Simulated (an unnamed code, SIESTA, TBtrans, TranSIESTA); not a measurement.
**Green-function transport: 4 layers of LiF(001) between Al(100) leads (relaxed at zero bias, lead layers held)**

Which level of theory is enough for the transmission of 4 layers of LiF(001) between Al(100) leads (relaxed at zero bias, lead layers held)? The current runs along the third cell vector; the first and last atoms are layers of the leads.

Program: SIESTA 5.4.2, the unnamed code, TranSIESTA 5.4.2 and TBtrans 5.4.2. Level of theory: PBE, numerical atomic orbitals (DZP), PseudoDojo norm-conserving files converted to PSML; other levels are named step by step, in the first sound run; inputs show where later runs differ. Results are calculated unless marked as measured.

**1. The structure**

The cell holds 20 atoms: 12 Al, 4 F and 4 Li. Cell: a = 2.857 Å, b = 2.857 Å, c = 33.510 Å, α = 90.0°, β = 90.0°, γ = 90.0°. Regions: left electrode layer, 4 atoms (4 Al); scattering region, 12 atoms (4 Al, 4 F and 4 Li); right electrode layer, 4 atoms (4 Al). The structure's axis is c.

**2. Relaxing the channel**

Contact distances set the coupling to the leads, so they are relaxed before any transport step; the lead layers are held so that they stay copies of the electrode cell.

RELAX.fdf reads:

```
SystemLabel RELAX
NumberOfAtoms 20
NumberOfSpecies 3
%block ChemicalSpeciesLabel
  1 13 Al
  2 9 F
  3 3 Li
%endblock ChemicalSpeciesLabel
LatticeConstant 1.0 Ang
%block LatticeVectors
  2.856711 0.000000 0.000000
  0.000000 2.856711 0.000000
  0.000000 0.000000 33.510000
%endblock LatticeVectors
AtomicCoordinatesFormat Ang
%block AtomicCoordinatesAndAtomicSpecies
  0.000000 0.000000 1.010000 1
  1.428356 1.428356 3.030000 1
  0.000000 0.000000 5.050000 1
  1.428356 1.428356 7.070000 1
  0.000000 0.000000 9.090000 1
  1.428356 1.428356 11.110000 1
  1.428356 1.428356 13.710000 2
  0.000000 0.000000 13.710000 3
  0.000000 0.000000 15.740000 2
  1.428356 1.428356 15.740000 3
  1.428356 1.428356 17.770000 2
  0.000000 0.000000 17.770000 3
  0.000000 0.000000 19.800000 2
  1.428356 1.428356 19.800000 3
  0.000000 0.000000 22.400000 1
  1.428356 1.428356 24.420000 1
  0.000000 0.000000 26.440000 1
  1.428356 1.428356 28.460000 1
  0.000000 0.000000 30.480000 1
  1.428356 1.428356 32.500000 1
%endblock AtomicCoordinatesAndAtomicSpecies
XC.Functional GGA
XC.Authors PBE
PAO.BasisSize DZP
PAO.EnergyShift 0.01 Ry
PAO.SplitNorm 0.15
Mesh.Cutoff 300 Ry
ElectronicTemperature 800 K
Spin non-polarized
MaxSCFIterations 100
SCF.MustConverge false
SCF.DM.Tolerance 0.0002
SCF.H.Tolerance 0.002 eV
SCF.Mixer.Method Pulay
SCF.Mixer.Weight 0.05
SCF.Mixer.History 10
WriteMullikenPop 1
PAO.Polarization.NonPerturbative true
%block kgrid.MonkhorstPack
  10 0 0 0.0
  0 10 0 0.0
  0 0 2 0.0
%endblock kgrid.MonkhorstPack
Diag.ParallelOverK true
MD.TypeOfRun Broyden
MD.Steps 40
MD.MaxForceTol 0.05 eV/Ang
MD.MaxDispl 0.15 Ang
Geometry.Must.Converge false
WriteForces true
WriteMDXmol true
%block Geometry.Constraints
  atom [1 -- 4]
  atom [17 -- 20]
%endblock Geometry.Constraints
```

Launch:

```bash
OMP_NUM_THREADS=1 mpirun -n 4 siesta RELAX.fdf > relax.out
```

The log of the run:

```text
[set-up: chosen lines alone; mixer, timer, moment and ruler lines and repeats of a warning are left out throughout]
                           *  WELCOME TO SIESTA  *
reinit: Reading from file RELAX.fdf
reinit: System Label: RELAX
Semicore shell(s) with  2 electrons included in the valence for Li
%block PAO.Basis                 # Define Basis set
# WARNING: This information might be incomplete!
Al                    3                    # Species label, number of l-shells
 n=3   0   2                         # n, l, Nzeta
   6.130      4.449
   1.000      1.000
 n=3   1   2                         # n, l, Nzeta
   7.969      5.883
   1.000      1.000
 n=3   2   1                         # n, l, Nzeta
   7.969
   1.000
F                     3                    # Species label, number of l-shells
 n=2   0   2                         # n, l, Nzeta
   3.215      2.050
   1.000      1.000
 n=2   1   2                         # n, l, Nzeta
   3.929      2.489
   1.000      1.000
 n=3   2   1                         # n, l, Nzeta
   3.929
   1.000
Li                    3                    # Species label, number of l-shells
 n=1   0   1                         # n, l, Nzeta
   2.447
   1.000
 n=2   0   2                         # n, l, Nzeta
   8.986      6.783
   1.000      1.000
 n=2   1   1                         # n, l, Nzeta
   8.986
   1.000
%endblock PAO.Basis
siesta: System type = bulk
initatomlists: Number of atoms, orbitals, and projectors:     20   232   300
redata: Spin configuration                          = none
redata: Mesh Cutoff                                 =   300.0000 Ry
redata: Max. number of SCF Iter                     =      100
Total number of electrons:    76.000000
siesta: k-grid: Number of k-points = 116
  [ 1 -- 4 ]
  [ 17 -- 20 ]
                        Begin Broyden opt. move =      0
Attempting to read DM from file... Failed...
InitMesh: MESH = 30 x 30 x 360 = 324000
InitMesh: Mesh cutoff (required, used) =   300.000   304.798 Ry
[...]
iscf     Eharris(eV)        E_KS(eV)     FreeEng(eV)     dDmax    Ef(eV) dHmax(eV)
   scf:    1    -4185.015028    -4230.015128    -4230.099592  1.276671 -4.558587 18.665574
   scf:    2    -4189.386733    -4220.914533    -4220.990799  0.053558 -4.844661 29.967365
   scf:    3    -4220.350189    -4231.353235    -4231.439064  0.040913 -4.715291 13.638506
   scf:    4    -4233.937246    -4233.026962    -4233.111897  0.011304 -4.844986  7.020133
   scf:    5    -4233.638616    -4233.454689    -4233.542584  0.026189 -5.085890  1.991647
   scf:    6    -4233.533644    -4233.544921    -4233.632388  0.018103 -5.200969  0.861731
   scf:    7    -4233.547932    -4233.546460    -4233.633933  0.000177 -5.200268  0.810221
   scf:    8    -4233.566540    -4233.562333    -4233.649810  0.009183 -5.206179  0.371368
   scf:    9    -4233.564848    -4233.564427    -4233.651916  0.002984 -5.209363  0.328866
   scf:   10    -4233.547217    -4233.561499    -4233.649376  0.010943 -5.237918  0.791966
mix: Pulay -- inversion failed, > SVD [rank/size] 8 / 9
   scf:   11    -4233.570245    -4233.568632    -4233.656125  0.001792 -5.221971  0.209899
   scf:   12    -4233.564762    -4233.567378    -4233.654842  0.005518 -5.229402  0.351708
[... 61 or more further cycles, with the geometry moves between them ...]
   scf:   16    -4233.600137    -4233.600139    -4233.684341  0.000063 -5.240243  0.001407
SCF Convergence by DM+H criterion
max |DM_out - DM_in|         :     0.0000629754
max |H_out - H_in|      (eV) :     0.0014073145
SCF cycle converged after 16 iterations
[...]
siesta: E_KS(eV) =            -4233.6001
[...]
Max    0.062957    constrained
[...]
Begin Broyden opt. move =      5
[...]
InitMesh: MESH = 30 x 30 x 360 = 324000
InitMesh: Mesh cutoff (required, used) =   300.000   304.798 Ry
[...]
iscf     Eharris(eV)        E_KS(eV)     FreeEng(eV)     dDmax    Ef(eV) dHmax(eV)
   scf:    1    -4233.311813    -4233.514683    -4233.598820  0.004705 -5.264005  2.122670
   scf:    2    -3148.856332    -3873.686187    -3873.763021  0.187460 -4.829022165.689405
   scf:    3    -4235.560080    -4233.593865    -4233.677871  0.184589 -5.247280  0.828041
   scf:    4    -4233.602698    -4233.601299    -4233.685410  0.000719 -5.243245  0.127254
   scf:    5    -4233.600998    -4233.601309    -4233.685386  0.000274 -5.241309  0.119187
   scf:    6    -4233.601513    -4233.601505    -4233.685572  0.000153 -5.240739  0.025358
   scf:    7    -4233.601311    -4233.601462    -4233.685510  0.000206 -5.239171  0.052724
   scf:    8    -4233.601547    -4233.601531    -4233.685589  0.000135 -5.238273  0.009348
   scf:    9    -4233.601532    -4233.601532    -4233.685591  0.000009 -5.238263  0.006420
   scf:   10    -4233.601526    -4233.601531    -4233.685592  0.000054 -5.238170  0.003742
   scf:   11    -4233.601533    -4233.601532    -4233.685592  0.000012 -5.238145  0.000872
SCF Convergence by DM+H criterion
max |DM_out - DM_in|         :     0.0000121813
max |H_out - H_in|      (eV) :     0.0008721489
SCF cycle converged after 11 iterations
[...]
siesta: E_KS(eV) =            -4233.6015
[...]
Max    0.042540    constrained
[...]
outcoor: Relaxed atomic coordinates (Ang):
[...]
siesta: Final energy (eV):
siesta:  Band Struct. =   -1267.551172
siesta:       Kinetic =    2621.037993
siesta:       Hartree =   14442.751108
siesta:         Edftu =       0.000000
siesta:       Eso     =       0.000000
siesta:    Ext. field =       0.000000
siesta:         Exch. =   -1050.446172
siesta:         Corr. =     -95.030023
siesta:     Bulk bias =       0.000000
siesta:   Exch.-corr. =   -1145.476195
siesta:  Ion-electron =  -31501.717646
siesta:       Ion-ion =   11349.803208
siesta:       Ekinion =       0.000000
siesta: D3 dispersion =       0.000000
siesta:         Total =   -4233.601532
siesta:         Fermi =      -5.238145
siesta: Atomic forces (eV/Ang):
siesta:      1    0.000001    0.000001    0.016659
siesta:      2   -0.000009   -0.000009   -0.005258
siesta:      3    0.000001    0.000001   -0.044003
siesta:      4   -0.000000   -0.000000   -0.060220
siesta:      5    0.000000    0.000000    0.036062
siesta:      6    0.000000    0.000000    0.011267
siesta:      7    0.000001    0.000001    0.041705
siesta:      8    0.000000   -0.000000    0.025470
siesta:      9   -0.000001   -0.000001    0.042540
siesta:     10   -0.000000   -0.000000    0.030714
siesta:     11    0.000001    0.000001   -0.042526
siesta:     12   -0.000000   -0.000000   -0.030719
siesta:     13   -0.000001   -0.000000   -0.041717
siesta:     14   -0.000000   -0.000000   -0.025462
siesta:     15   -0.000000   -0.000000   -0.011293
siesta:     16    0.000000    0.000000   -0.036066
siesta:     17    0.000000    0.000000    0.060255
siesta:     18   -0.000001   -0.000001    0.044008
siesta:     19    0.000001    0.000001    0.005261
siesta:     20   -0.000001   -0.000001   -0.016668
siesta: ----------------------------------------
siesta:    Tot   -0.000008   -0.000008    0.000010
[...]
WARNING: BASIS_ENTHALPY and BASIS_HARRIS_ENTHALPY files are deprecated. They will be removed in future releases.
[...]
Mulliken Atomic Populations:
Atom #   charge [q] valence [e]  Species
     1     0.000875    2.999125  Al
     2     0.001884    2.998116  Al
     3     0.014054    2.985946  Al
     4     0.030966    2.969034  Al
     5    -0.066515    3.066515  Al
     6     0.072899    2.927101  Al
     7    -0.334691    7.334691  F
     8     0.292806    2.707194  Li
     9    -0.396377    7.396377  F
    10     0.384101    2.615899  Li
    11    -0.396377    7.396377  F
    12     0.384101    2.615899  Li
    13    -0.334692    7.334692  F
    14     0.292805    2.707195  Li
    15     0.072896    2.927104  Al
    16    -0.066512    3.066512  Al
    17     0.030967    2.969033  Al
    18     0.014053    2.985947  Al
    19     0.001885    2.998115  Al
    20     0.000875    2.999125  Al
--------------------
 Total    -0.000000
[...]
Job completed
Job completed
```

Wall time 6.4 min (4 MPI ranks of Intel Xeon Platinum 8488C (Sapphire Rapids), shared host); peak memory 1.3 GiB.

Step by step:

| step | energy less that of the first step (eV) |
| --- | --- |
| 1 | 0.0000 |
| 2 | -0.0022 |
| 3 | -0.0118 |
| 4 | -0.0177 |
| 5 | -0.0307 |

The atoms that moved most (Å):

| atom | dx | dy | dz | length |
| --- | --- | --- | --- | --- |
| F7 | 0.000 | 0.000 | 0.065 | 0.065 |
| F13 | 0.000 | 0.000 | -0.065 | 0.065 |
| Li8 | 0.000 | 0.000 | 0.059 | 0.059 |
| Li14 | 0.000 | 0.000 | -0.059 | 0.059 |
| Al6 | 0.000 | 0.000 | 0.054 | 0.054 |
| Al15 | 0.000 | 0.000 | -0.054 | 0.054 |
| Al5 | 0.000 | 0.000 | 0.022 | 0.022 |
| Al16 | 0.000 | 0.000 | -0.022 | 0.022 |

The relaxed structure:

```cif
data_structure
_symmetry_space_group_name_H-M 'P 1'
_symmetry_Int_Tables_number 1
_cell_length_a 2.8567
_cell_length_b 2.8567
_cell_length_c 33.5100
_cell_angle_alpha 90.000
_cell_angle_beta 90.000
_cell_angle_gamma 90.000
_cell_volume 273.47
loop_
_atom_site_label
_atom_site_type_symbol
_atom_site_fract_x
_atom_site_fract_y
_atom_site_fract_z
_atom_site_occupancy
Al1 Al 0.00000 0.00000 0.03014 1
Al2 Al 0.50000 0.50000 0.09042 1
Al3 Al 0.00000 0.00000 0.15070 1
Al4 Al 0.50000 0.50000 0.21098 1
Al5 Al 0.00000 0.00000 0.27191 1
Al6 Al 0.50000 0.50000 0.33314 1
F7 F 0.50000 0.50000 0.41107 1
Li8 Li 0.00000 0.00000 0.41090 1
F9 F 0.00000 0.00000 0.47012 1
Li10 Li 0.50000 0.50000 0.47014 1
F11 F 0.50000 0.50000 0.52988 1
Li12 Li 0.00000 0.00000 0.52986 1
F13 F 0.00000 0.00000 0.58893 1
Li14 Li 0.50000 0.50000 0.58910 1
Al15 Al 0.00000 0.00000 0.66686 1
Al16 Al 0.50000 0.50000 0.72809 1
Al17 Al 0.00000 0.00000 0.78902 1
Al18 Al 0.50000 0.50000 0.84930 1
Al19 Al 0.00000 0.00000 0.90958 1
Al20 Al 0.50000 0.50000 0.96986 1
```

This step gave:

- free energy: -4233.6856 eV
- Fermi energy: -5.238 eV
- orbitals: 232
- largest force component on a free atom: 0.04254 eV/Å
- geometry steps: 6

The path lists 5 of the run's 6 geometries; the energy of the last one is missing from the table. From the first geometry to the last the energy changes by -0.0321 eV.

(Part 1 of 6 ends here.)

[Logs are printed without paths, hosts, clocks, repeated set-up lines and the standing remarks that a program may print on its own settings, such as how far it seeks lower states.]

[Hosts, paths, dates, database ids (printed as entryN), source tags and the programs' standing remarks are cut or masked in the printed files.]

[The hand estimate by Mott's formula is printed only where it lies within 25 % of the full integral.]
